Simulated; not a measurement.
# How does a perpendicular field change the gap of a stack? 1T-MgBr2 6 layers, AA; puckered SnS bilayer, AB; and others

A field along the normal shifts the electron levels of the layers of a stack against each other, which can narrow the gap. How much does it do so in these stacks?

How it was computed: unnamed code, plane waves with PAW datasets (the program's set soft_2), functional as listed. Cell and atoms are relaxed without field and then held; the field is the one outside the slab, along the direction from the lower to the upper layer, with a dipole correction. It raises electron energies on the upper side; 18 Å of vacuum. The vacuum step is the upper level less the lower, without field. Each gap is the smaller of those found on the symmetry path and on the k-mesh.

What came out:

```
                   stack  functional  outer atoms apart (Å)  vacuum step (eV)  gap, no field (eV)  largest field (V/Å)  gap there (eV)  mean slope (eV per V/Å)
   1T-MgBr2 6 layers, AA  PBE-D3(BJ)                   34.5              0.00                4.47                  0.3            1.85                    −8.74
    1T-MgI2 3 layers, AA      PBE-D4                   17.0              0.00                3.60                 0.35            2.43                    −3.33
    1T-MgI2 3 layers, AA  PBE-D3(BJ)                   17.0              0.00                3.59                  0.3            2.61                    −3.28
    1T-SnCl2 bilayer, AA  PBE-D3(BJ)                    8.8              0.00                2.25                 0.25            1.94                    −1.24
H-type MoS2 bilayer, AA'  PBE-D3(BJ)                    9.2              0.00                1.21                 0.25            1.17                    −0.18
H-type WTe2 bilayer, AA'  PBE-D3(BJ)                   10.5              0.00                0.97                  0.3            0.92                    −0.17
puckered SnS bilayer, AB  PBE-D3(BJ)                    8.5              0.00                1.15                  0.4            1.09                    −0.14
```

What this shows: The mean slope runs from −8.74 (1T-MgBr2 6 layers, AA) to −0.14 eV per V/Å (puckered SnS bilayer, AB). The gap changes in every stack. Unscreened, electron energies at the outer atoms would part by the field times their distance, 34.5 eV per V/Å for 1T-MgBr2 6 layers, AA; its mean slope is 25 % of that, as the stack screens the field and band edges need not sit on the outer layers.

What the numbers leave out: The change need not be linear, and the largest fields differ between rows. Functionals are mixed. Spin-orbit coupling is left out; slopes are formed before rounding. Magnetic stacks, RPBE runs, gaps under 0.3 eV, affinities under 2.5 eV (where a strong field can spill charge into the vacuum) and elements from Hg on are not in this series. The table is a selection: not every member that was run is listed.

Measured cost of this study's runs, whether or not they are used above (cutoff 420 eV), on shared hosts:

| run | level | formula | atoms | k-mesh | hardware | runs | wall time |
| --- | --- | --- | --- | --- | --- | --- | --- |
| cell relaxation | PBE-D3(BJ) | MgBr2 | 18 | 12×12×1 | 4 threads of Arm Neoverse V1 | 1 | 8 min |
| SCF, bands and DOS | PBE-D3(BJ) | MgBr2 | 18 | 12×12×1 | 4 threads of Arm Neoverse V1 | 1 | 1.8 min |
| SCF and bands | PBE-D3(BJ) | MgBr2 | 18 | 12×12×1 | 4 threads of Arm Neoverse V1 | 4 | 1.8 to 2 min each |
| cell relaxation | PBE-D4 | MgI2 | 9 | 12×12×1 | 4 threads of Arm Neoverse V1 | 1 | 4.4 min |
| SCF, bands and DOS | PBE-D4 | MgI2 | 9 | 12×12×1 | 4 threads of Arm Neoverse V1 | 2 | 73 to 81 s each |
| SCF and bands | PBE-D4 | MgI2 | 9 | 12×12×1 | 4 threads of Arm Neoverse V1 | 4 | 65 to 66 s each |
| SCF and bands | PBE, spin-orbit | MgI2 | 9 | 12×12×1 | 4 threads of Arm Neoverse V1 | 2 | 7.8 to 10 min each |
| cell relaxation | PBE-D3(BJ) | MgI2; Te2W | 6 to 9 | 12×12×1 | 4 threads of Intel Xeon at 2.50GHz (Skylake/Cascade Lake) | 2 | 2.8 to 8.7 min each |
| SCF, bands and DOS | PBE-D3(BJ) | MgI2; Te2W | 6 to 9 | 12×12×1 to 18×18×1 | 4 threads of Intel Xeon at 2.50GHz (Skylake/Cascade Lake) | 2 | 55 to 92 s each |
| SCF and bands | PBE-D3(BJ) | MgI2; Te2W | 6 to 9 | 12×12×1 to 18×18×1 | 4 threads of Intel Xeon at 2.50GHz (Skylake/Cascade Lake) | 8 | 55 to 96 s each |
| cell relaxation | PBE-D3(BJ) | SnCl2 | 6 | 12×12×1 | 2 threads of Arm Neoverse V1 | 1 | 3.6 min |
| SCF, bands and DOS | PBE-D3(BJ) | SnCl2 | 6 | 18×18×1 | 2 threads of Arm Neoverse V1 | 2 | 61 to 66 s each |
| SCF and bands | PBE-D3(BJ) | SnCl2 | 6 | 18×18×1 | 2 threads of Arm Neoverse V1 | 4 | 48 to 51 s each |
| cell relaxation | PBE-D3(BJ) | MoS2 | 6 | 12×12×1 | 4 threads of Arm Neoverse V2 | 1 | 35 s |
| SCF, bands and DOS | PBE-D3(BJ) | MoS2 | 6 | 18×18×1 | 4 threads of Arm Neoverse V2 | 2 | 21 to 23 s each |
| SCF and bands | PBE-D3(BJ) | MoS2 | 6 | 18×18×1 | 4 threads of Arm Neoverse V2 | 4 | 14 to 15 s each |
| relaxation of atoms | PBE-D3(BJ) | MoS2 | 6 | 12×12×1 | 4 threads of Arm Neoverse V2 | 2 | 12 s each |
| SCF and bands | PBE, spin-orbit | MoS2 | 6 | 12×12×1 | 4 threads of Arm Neoverse V2 | 2 | 56 to 60 s each |
| cell relaxation | PBE-D3(BJ) | SnS | 8 | 8×8×1 | 4 threads of Intel Xeon Platinum 8488C (Sapphire Rapids) | 1 | 3.1 min |
| SCF, bands and DOS | PBE-D3(BJ) | SnS | 8 | 10×12×1 | 4 threads of Intel Xeon Platinum 8488C (Sapphire Rapids) | 1 | 48 s |
| SCF and bands | PBE-D3(BJ) | SnS | 8 | 10×12×1 | 4 threads of Intel Xeon Platinum 8488C (Sapphire Rapids) | 10 | 32 to 42 s each |

[Logs are printed without paths, hosts, clocks, repeated set-up lines and the standing remarks that a program may print on its own settings, such as how far it seeks lower states.]
